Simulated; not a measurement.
# Simulated STM of Zr2COF MXene, 3 layers, AA, part 2 of 3

Wanted: filled- and empty-state images of Zr2COF MXene, 3 layers, AA.

Plane-wave DFT, PBE-D3(BJ), built-in PAW (the session's first sound run).

So far. Step 2 (Relaxing the slab): The lattice constant a goes from 3.289 to 3.286 Å.

## (3) Images and spectra

This step: plane-wave DFT, PBE-D3(BJ), built-in PAW; Tersoff-Hamann images.

In the Tersoff-Hamann model the current follows the density of the states between the Fermi level and the bias, at the tip's place. That density is a faint tail, so the mesh is dense, empty bands are added and converged tightly, and narrow windows give the spectrum.

The cell differs from the one that the last finished run ended in (c 70.815 → 35.675 Å).

input.yaml reads:

```yaml
crystal:
  lattice:
    - [3.2859801167, 0.0, 0.0]
    - [-1.6429900583, 2.8457422574, 0.0]
    - [0.0, 0.0, 35.6750780019]
  atoms:
    - { symbol: F, position: [0.3333333333, 0.6666666667, 0.2382615673] }
    - { symbol: Zr, position: [0.6666666667, 0.3333333333, 0.275279028] }
    - { symbol: C, position: [0.0, 0.0, 0.3097658115] }
    - { symbol: Zr, position: [0.3333333333, 0.6666666667, 0.3490619123] }
    - { symbol: O, position: [0.6666666667, 0.3333333333, 0.3770160722] }
    - { symbol: F, position: [0.3333333333, 0.6666666667, 0.4335479712] }
    - { symbol: Zr, position: [0.6666666667, 0.3333333333, 0.4677083247] }
    - { symbol: C, position: [0.0, 0.0, 0.5024095294] }
    - { symbol: Zr, position: [0.3333333333, 0.6666666667, 0.5416894225] }
    - { symbol: O, position: [0.6666666667, 0.3333333333, 0.569652274] }
    - { symbol: F, position: [0.3333333333, 0.6666666667, 0.6261976844] }
    - { symbol: Zr, position: [0.6666666667, 0.3333333333, 0.6603001636] }
    - { symbol: C, position: [0.0, 0.0, 0.6949320705] }
    - { symbol: Zr, position: [0.3333333333, 0.6666666667, 0.7349028384] }
    - { symbol: O, position: [0.6666666667, 0.3333333333, 0.7617384327] }
kpoints:
  mp_grid: { grid: [24, 24, 1] }
hamiltonian:
  xc: pbe
  dispersion: d3bj
scf:
  occupations: { method: fermi_dirac, width: 0.05 }
  convergence: { dr2_threshold: 1.0e-09 }
  n_extra_bands: 24
efield:
  axis: 3
  dipole_correction: true
  ramp_position: 0.97
  ramp_width: 0.06
output:
  band_densities:
    - { e_range: [-0.8, 0] }
    - { e_range: [-2.0, 0] }
    - { e_range: [-3.0, 0] }
    - { e_range: [0, 0.8] }
    - { e_range: [0, 2.0] }
    - { e_range: [0, 3.0] }
    - { e_range: [-3.0, -2.8] }
    - { e_range: [-2.8, -2.6] }
    - { e_range: [-2.6, -2.4] }
    - { e_range: [-2.4, -2.2] }
    - { e_range: [-2.2, -2.0] }
    - { e_range: [-2.0, -1.8] }
    - { e_range: [-1.8, -1.6] }
    - { e_range: [-1.6, -1.4] }
    - { e_range: [-1.4, -1.2] }
    - { e_range: [-1.2, -1.0] }
    - { e_range: [-1.0, -0.8] }
    - { e_range: [-0.8, -0.6] }
    - { e_range: [-0.6, -0.4] }
    - { e_range: [-0.4, -0.2] }
    - { e_range: [-0.2, 0.0] }
    - { e_range: [0.0, 0.2] }
    - { e_range: [0.2, 0.4] }
    - { e_range: [0.4, 0.6] }
    - { e_range: [0.6, 0.8] }
    - { e_range: [0.8, 1.0] }
    - { e_range: [1.0, 1.2] }
    - { e_range: [1.2, 1.4] }
    - { e_range: [1.4, 1.6] }
    - { e_range: [1.6, 1.8] }
    - { e_range: [1.8, 2.0] }
    - { e_range: [2.0, 2.2] }
    - { e_range: [2.2, 2.4] }
    - { e_range: [2.4, 2.6] }
    - { e_range: [2.6, 2.8] }
    - { e_range: [2.8, 3.0] }
  band_residual_tolerance: 0.0001
  dos: { projected: true, e_range: [-5, 4] }
  write_potential: true
  write_density: true
  volumetric_format: npy
basis:
  ecutwfc: "600 eV"
```

The run is started by

```bash
dft run input.yaml --threads 4 --pin off --max-ram 12288MiB --backend cpu --events-out ev --progress --plain --runs-dir out
```

Numbers of over 12 decimals in the logs are rounded to 6 here.

What it wrote:

```text
[...]
Crystal: 15 atoms, lattice volume = 333.600 Å³
Basis set: ecut = 600 eV, 11303 PW (Γ)
Bands: 86, of which v1, the nominal top of the filled ones, is band 62 counted from 1 (61 counted from 0)
Symmetry: 6 space group operations
[...]
k-points: 61 of 576 (time reversal used)
[...]
SCF iter   1: F=—  HF=-30004.609123 eV  |F-HF|=—  |Δ(HF+E_count)|=         —  Δρ=9.29e-3  dr2=2.37e1  ethr=1.77e-3  p=0.009 e·Å  D=5.00e-3 V/Å  ΔV_dip=-0.18 eV  dr2_dipole=2.07e1  V_vac-E_F(+/−)=4.52/4.70 eV  ⟨swp⟩=6.8  Hψ=20962  notcnv=0  defer=530
efield: sawtooth ramp at fractional position 0.9700 (set: `efield.ramp_position`, or a place that a band, a saddle search or an elastic batch's reference lends), width 0.0600; the density the first Hamiltonian is built on has a dipole p = 0.009 e·Å; the dipole correction subtracts the counter field D = 5.00e-3 V/Å, which shifts the + side's vacuum level by -0.18 eV against the − side's; the planar-averaged density in the ramp window peaks in size at 4.4e-5 e/Å³
[...]
SCF iter   2: F=—  HF=-30004.339951 eV  |F-HF|=—  |Δ(HF+E_count)|=   2.69e-1  Δρ=3.45e-3  dr2=1.37e-1  ethr=1.77e-3  p=-0.080 e·Å  D=-4.36e-2 V/Å  ΔV_dip=1.55 eV  dr2_dipole=9.01e-3  V_vac-E_F(+/−)=5.08/3.52 eV  ⟨swp⟩=2.0  Hψ=6584  notcnv=0  defer=850
[...]
SCF iter  10: F=-30004.330166 eV  HF=-30004.330166 eV  |F-HF|=1.56e-10  |Δ(HF+E_count)|=   1.63e-9  Δρ=3.14e-7  dr2=4.26e-10  ethr=1.00e-12  p=-0.076 e·Å  D=-4.14e-2 V/Å  ΔV_dip=1.48 eV  dr2_dipole=1.84e-11  V_vac-E_F(+/−)=5.15/3.68 eV  ⟨swp⟩=18.8  Hψ=26905  notcnv=0
SCF 1 converged in 10 iterations: F = -30004.330166 eV  dr2 = 4.26e-10
[...]
SCF converged after 10 iterations
Free energy (F): -30004.330166 eV
[...]
Internal energy: -30004.293031 eV  (E = F + TS)
E sigma→0 (E₀):  -30004.311598 eV
Entropy (-TS):   -0.037136 eV (-2.476 meV/atom)
Fermi energy:    5.925321 eV
Dipole field:    D = -0.041350 V/Å  (p = -0.076232 e·Å, saw-weighted, corrected)
Work function:   Φ+ = 5.1539 eV   Φ− = 3.6787 eV
Levels:          The Fermi level and band energies are counted from a zero that moves with the ramp; work functions are not
[...]
--- Band table (eV; the first three rows and the last of 61) ---
  k-point 0: bands = [... 58 lower, 3.8612, 3.8612, 6.5789, 6.5789, 6.6229, 6.6229, 6.6340, 6.6340, ... 20 higher]
  k-point 1: bands = [... 58 lower, 3.8058, 3.8407, 6.5281, 6.5476, 6.5717, 6.6117, 6.6522, 6.6667, ... 20 higher]
  k-point 2: bands = [... 58 lower, 3.7459, 3.7837, 6.3808, 6.4003, 6.4400, 6.7069, 6.7400, 6.7635, ... 20 higher]
  k-point 60: bands = [... 58 lower, 2.6526, 2.8099, 6.7599, 6.7812, 6.8092, 7.4856, 7.6178, 7.7352, ... 20 higher]
--- Band densities, each state counted as filled ---
  window                                       electrons  max residual (eV)  cut levels
  e_range: [-0.8, 0]                            2.937500             3.7e-6           0
  e_range: [-2, 0]                              2.989583             3.7e-6           0
  e_range: [-3, 0]                             11.003472             3.7e-6           0
  e_range: [0, 0.8]                             3.958333             4.9e-5           0
  e_range: [0, 2]                               8.961806             4.9e-5           0
  e_range: [0, 3]                              20.437500             4.9e-5           0
  e_range: [-3, -2.8]                           2.065972             2.6e-6           0
  e_range: [-2.8, -2.6]                         2.500000             2.8e-6           0
  e_range: [-2.6, -2.4]                         2.520833             2.9e-6           0
  e_range: [-2.4, -2.2]                         0.718750             1.9e-6           0
  e_range: [-2.2, -2]                           0.208333             1.6e-6           0
  e_range: [-2, -1.8]                           0.000000                  -           0
  e_range: [-1.8, -1.6]                         0.000000                  -           0
  e_range: [-1.6, -1.4]                         0.000000                  -           0
  e_range: [-1.4, -1.2]                         0.000000                  -           0
  e_range: [-1.2, -1]                           0.000000                  -           0
  e_range: [-1, -0.8]                           0.052083             1.3e-6           0
  e_range: [-0.8, -0.6]                         0.427083             1.6e-6           0
  e_range: [-0.6, -0.4]                         0.843750             2.3e-6           0
  e_range: [-0.4, -0.2]                         0.791667             2.8e-6           0
  e_range: [-0.2, 0]                            0.875000             3.7e-6           0
  e_range: [0, 0.2]                             0.958333             4.7e-5           0
  e_range: [0.2, 0.4]                           1.020833             4.9e-5           0
  e_range: [0.4, 0.6]                           0.875000             4.7e-5           0
  e_range: [0.6, 0.8]                           1.104167             3.5e-5           0
  e_range: [0.8, 1]                             0.840278             3.2e-5           0
  e_range: [1, 1.2]                             1.065972             3.2e-5           0
  e_range: [1.2, 1.4]                           0.770833             2.7e-5           0
  e_range: [1.4, 1.6]                           0.819444             2.1e-5           0
  e_range: [1.6, 1.8]                           0.902778             2.1e-5           0
  e_range: [1.8, 2]                             0.604167             3.5e-5           0
  e_range: [2, 2.2]                             1.083333             3.3e-5           0
  e_range: [2.2, 2.4]                           2.145833             3.5e-5           0
  e_range: [2.4, 2.6]                           3.375000             3.5e-5           0
  e_range: [2.6, 2.8]                           2.270833             3.5e-5           0
  e_range: [2.8, 3]                             2.600694             3.5e-5           0
```

Elapsed: 4 min, on 4 threads of Arm Neoverse N1, shared host; peak memory 3.4 GiB.

In the SCF lines HF is the Harris–Foulkes energy and dr2 the Hartree energy of the density residual, in eV; the loop may stop once dr2 is under the threshold and the program's other checks hold. Hψ counts applications of the Hamiltonian.

Numbers from this step:

* energy at zero smearing: -30004.3116 eV
* work function, upper face: 5.154 eV
* work function, lower face: 3.679 eV
* dipole along the normal: -0.07623 e·Å
* decay constant at -0.8 V: 1.406 Å⁻¹
* decay constant at -2 V: 1.406 Å⁻¹
* decay constant at -3 V: 1.464 Å⁻¹
* decay constant at +0.8 V: 1.233 Å⁻¹
* decay constant at +2 V: 1.120 Å⁻¹
* step between the vacuum levels: 1.475 eV

Tip height over the top atom over a1 and a2. Constant current at the density 5.305e-06 e/Å^3, sample bias +2 V.

Ten even steps from '_' (3.45 Å) to '@' (3.56 Å):
```
______....::::--======++++++++++======--::::....______
______....::::----======++++======----::::....________
__......::::::----==============----::::::......______
......::::::--------========--------::::::............
::::::::::::----------------------::::::::::::........
::::::::----------------------------::::::::::::::::::
------------------------------------------------------
====--------------------------------==================
========----------------------==========++++++++++++==
++========----------------========++++++**********++++
++++======--------------======++++********************
**++++====------------====++++******##############****
**++++====----------====++++****####%%%%%%%%%%%%####**
**++====------------====++****####%%%%%%%%%%%%%%####**
**++====----------====++****##%%%%%%@@@@@@@@%%%%%%##**
++====------------====++**####%%@@@@@@@@@@@@@@%%####**
++==------::------==++****##%%%%@@@@@@@@@@@@%%%%##****
====--::::::::--====++**##%%%%@@@@@@@@@@@@@@%%%%##**++
==--::::::::::--====++**##%%%%@@@@@@@@@@@@%%%%##**++==
--::::::::::::--==++****##%%%%@@@@@@@@@@%%%%##****++==
::::......::::--==++****##%%%%@@@@@@@@%%%%##****++==--
::........::::--==++****##%%%%%%@@%%%%%%##****++==--::
....__......::--==++****##%%%%%%%%%%%%##****++==--::..
________....::--==++****######%%######****++==--::....
________....::--==++++****########****++++==--::....__
________....::--====++**************++====--::....____
________..::::--====++++********++++====--::::..______
```
Columns: a1 from 0 to 0.963; rows upwards: a2 from 0 to 0.963.

Tip height over the top atom over a1 and a2. Constant current at the density 1.765e-06 e/Å^3, sample bias -0.8 V.

Values in Å, 12 rows by 16 columns, each cell a mean:
```
3.50 3.50 3.49 3.48 3.47 3.47 3.46 3.46 3.46 3.46 3.47 3.48 3.49 3.49 3.50 3.50
3.50 3.49 3.47 3.45 3.43 3.42 3.41 3.41 3.42 3.43 3.45 3.47 3.48 3.50 3.50 3.50
3.49 3.47 3.45 3.42 3.39 3.37 3.37 3.37 3.39 3.42 3.45 3.47 3.50 3.51 3.51 3.51
3.49 3.46 3.43 3.39 3.36 3.34 3.35 3.37 3.40 3.44 3.47 3.50 3.52 3.53 3.53 3.52
3.49 3.45 3.41 3.38 3.35 3.35 3.37 3.40 3.44 3.48 3.52 3.54 3.55 3.55 3.54 3.52
3.49 3.45 3.42 3.39 3.38 3.39 3.42 3.45 3.49 3.53 3.55 3.57 3.58 3.57 3.55 3.53
3.49 3.46 3.43 3.41 3.42 3.44 3.47 3.50 3.54 3.56 3.58 3.59 3.59 3.58 3.56 3.53
3.49 3.47 3.45 3.45 3.46 3.48 3.51 3.54 3.57 3.59 3.60 3.60 3.59 3.58 3.55 3.52
3.49 3.48 3.47 3.48 3.50 3.52 3.54 3.57 3.58 3.59 3.60 3.59 3.58 3.56 3.54 3.52
3.50 3.49 3.49 3.50 3.52 3.53 3.55 3.57 3.58 3.58 3.58 3.57 3.56 3.55 3.53 3.51
3.50 3.50 3.50 3.51 3.52 3.53 3.54 3.55 3.55 3.55 3.55 3.54 3.53 3.52 3.51 3.51
3.50 3.50 3.50 3.50 3.51 3.51 3.51 3.51 3.51 3.51 3.51 3.51 3.51 3.50 3.50 3.50
```
Columns: a1 from 0 to 0.963; rows upwards: a2 from 0 to 0.963.

Tip height over the top atom over a1 and a2. Constant current at the density 1.771e-06 e/Å^3, sample bias -2 V.

Ten even steps from '0' (3.34 Å) to '9' (3.60 Å):
```
666655555555555555555556666
665555544444444444455555666
665554443333333334445556666
655544333222222333445556666
655443322111112233445566666
655433221100112233455666666
654432210000012234456666666
654332100000012334566677766
654321100000112345667777776
654321000000123456677777776
654321000001234566778888776
654321100112345667888888876
654321111123456678889988876
654322222234566788999998876
654332223345667889999998876
654333333456678899999998876
654433344566788999999998876
654444445667889999999998876
655444556677889999999988776
655555566778899999999988776
655555666778899999999887766
655556667778889999988877766
665666667778888888888777666
666666667777888888877776666
666666666777777777777666666
666666666666666666666666666
666666666666666666666666666
```
Columns: a1 from 0 to 0.963; rows upwards: a2 from 0 to 0.963.

Tip height over the top atom over a1 and a2. Constant current at the density 3.166e-06 e/Å^3, sample bias -3 V.

Values in Å, 12 rows by 16 columns, each cell a mean:
```
3.44 3.45 3.45 3.46 3.46 3.47 3.47 3.48 3.48 3.47 3.47 3.46 3.46 3.45 3.45 3.44
3.46 3.45 3.44 3.44 3.43 3.43 3.42 3.42 3.43 3.43 3.44 3.44 3.45 3.46 3.46 3.46
3.47 3.46 3.44 3.42 3.40 3.39 3.38 3.39 3.40 3.42 3.44 3.46 3.47 3.48 3.49 3.48
3.49 3.46 3.43 3.40 3.38 3.36 3.37 3.39 3.41 3.44 3.47 3.50 3.51 3.52 3.52 3.51
3.50 3.47 3.43 3.39 3.37 3.37 3.39 3.42 3.46 3.49 3.52 3.55 3.56 3.56 3.55 3.53
3.51 3.47 3.43 3.40 3.39 3.40 3.43 3.47 3.51 3.54 3.57 3.59 3.59 3.58 3.57 3.54
3.50 3.47 3.43 3.41 3.42 3.44 3.48 3.52 3.55 3.58 3.60 3.61 3.61 3.60 3.57 3.54
3.49 3.46 3.44 3.43 3.45 3.48 3.52 3.56 3.59 3.61 3.62 3.62 3.61 3.59 3.57 3.53
3.48 3.45 3.45 3.46 3.48 3.51 3.55 3.58 3.60 3.61 3.62 3.61 3.60 3.58 3.55 3.51
3.46 3.45 3.45 3.47 3.50 3.53 3.56 3.58 3.59 3.60 3.60 3.59 3.57 3.55 3.52 3.49
3.45 3.45 3.46 3.48 3.50 3.52 3.55 3.56 3.57 3.57 3.57 3.55 3.53 3.51 3.48 3.46
3.44 3.45 3.46 3.47 3.49 3.50 3.52 3.53 3.53 3.53 3.52 3.51 3.49 3.47 3.46 3.45
```
Columns: a1 from 0 to 0.963; rows upwards: a2 from 0 to 0.963.

Density over a1 and a2. Constant height 3.5 Å over the top atom, sample bias -2 V.

Ten even steps from '_' (1.16 × 1e-6 e/Å³) to '@' (2.41 × 1e-6 e/Å³):
```
======================----------======================
============----------------------------==============
========--------::::::::::::::::::--------========++++
======------::::::............::::::------======++++++
======----::::..................::::----======++++++++
====----::::....____________....::::----====++++++++++
====----::....______________....::----====++++++++++++
====--::::..________________..::::--====++++++**++++++
====--::....______________....::--====++++********++++
====--::....____________....::--====++**************++
==----::....__________....::----==++****########****++
==----::....________....::----==++**######%%######**++
==----::....______....::----==++**####%%%%%%%%####**++
==----::............::----==++**##%%%%%%@@%%%%%%##**++
==----::::......::::----==++**##%%%%@@@@@@@@%%%%##**++
====--::::::::::::--====++**##%%%%@@@@@@@@@@%%%%##**++
====----::::::----====++**##%%%%@@@@@@@@@@@@%%%%##**++
====------------====++**####%%@@@@@@@@@@@@@@%%####**++
====----------====++****##%%%%@@@@@@@@@@@@%%%%##****++
======----======++++**####%%@@@@@@@@@@@@@@%%####**++++
==============++++****##%%%%%%@@@@@@@@%%%%%%##****++++
============++++++****####%%%%%%%%%%%%%%####****++++++
==========++++++******######%%%%%%%%######******++++++
========++++++++++******##############******++++++++++
======++++++++++++++********************++++++++++++++
======++++++++++++++++++++++++++++++++++++++++++++++==
======================================================
```
Columns: a1 from 0 to 0.963; rows upwards: a2 from 0 to 0.963.

The local density of states 4 A over the top atom by energy, zero at the Fermi level; values in e/(Å³ eV):

| energy (eV) | mean over the cell | over O (atom 15) | over Zr (atom 14) | over C (atom 13) |
| --- | --- | --- | --- | --- |
| -2.90 | 5.4e-7 | 7.8e-7 | 4.5e-7 | 3.9e-7 |
| -2.50 | 3.7e-7 | 5.1e-7 | 2.9e-7 | 3.0e-7 |
| -2.10 | 1.9e-9 | 2.2e-9 | 1.7e-9 | 1.6e-9 |
| -1.70 | 0 | 0 | 0 | 0 |
| -1.30 | 0 | 0 | 0 | 0 |
| -0.90 | 5.6e-9 | 9.3e-9 | 1.4e-9 | 6.3e-9 |
| -0.50 | 5.3e-7 | 7.3e-7 | 2.8e-7 | 5.8e-7 |
| -0.10 | 7.4e-7 | 8.6e-7 | 6.3e-7 | 7.5e-7 |
| 0.10 | 9.5e-7 | 1.0e-6 | 8.9e-7 | 9.4e-7 |
| 0.50 | 4.0e-7 | 4.1e-7 | 4.2e-7 | 3.6e-7 |
| 0.90 | 7.9e-7 | 8.8e-7 | 7.4e-7 | 7.4e-7 |
| 1.30 | 1.2e-6 | 1.4e-6 | 1.2e-6 | 1.2e-6 |
| 1.70 | 2.1e-7 | 2.3e-7 | 2.7e-7 | 1.3e-7 |
| 2.10 | 1.6e-7 | 1.2e-7 | 2.6e-7 | 1.1e-7 |
| 2.50 | 3.5e-6 | 1.6e-6 | 6.3e-6 | 2.7e-6 |
| 2.90 | 1.8e-6 | 9.8e-7 | 2.8e-6 | 1.7e-6 |

States from -0.8 to 0 eV. Table of planar mean of the window's density by height over the top atom:

| height over the top atom (Å) | planar mean of the window's density (e/Å³) |
| --- | --- |
| 1.50 | 5.1e-4 |
| 1.75 | 2.5e-4 |
| 2.00 | 1.2e-4 |
| 2.25 | 6.0e-5 |
| 2.50 | 3.0e-5 |
| 2.75 | 1.5e-5 |
| 3.00 | 7.3e-6 |
| 3.25 | 3.6e-6 |
| 3.50 | 1.8e-6 |
| 3.75 | 8.7e-7 |
| 4.00 | 4.3e-7 |
| 4.25 | 2.1e-7 |
| 4.50 | 1.1e-7 |
| 4.75 | 5.3e-8 |
| 5.00 | 2.6e-8 |
| 5.25 | 1.3e-8 |
| 5.50 | 6.6e-9 |
| 5.75 | 3.3e-9 |
| 6.00 | 1.7e-9 |
| 6.25 | 8.6e-10 |
| 6.50 | 4.4e-10 |
| 6.75 | 2.2e-10 |

(Continued in part 3 of 3.)

[Logs are printed without paths, hosts, clocks, repeated set-up lines and the standing remarks that a program may print on its own settings, such as how far it seeks lower states.]

[Hosts, paths, dates, database ids (printed as entryN), source tags and the programs' standing remarks are cut or masked in the printed files.]
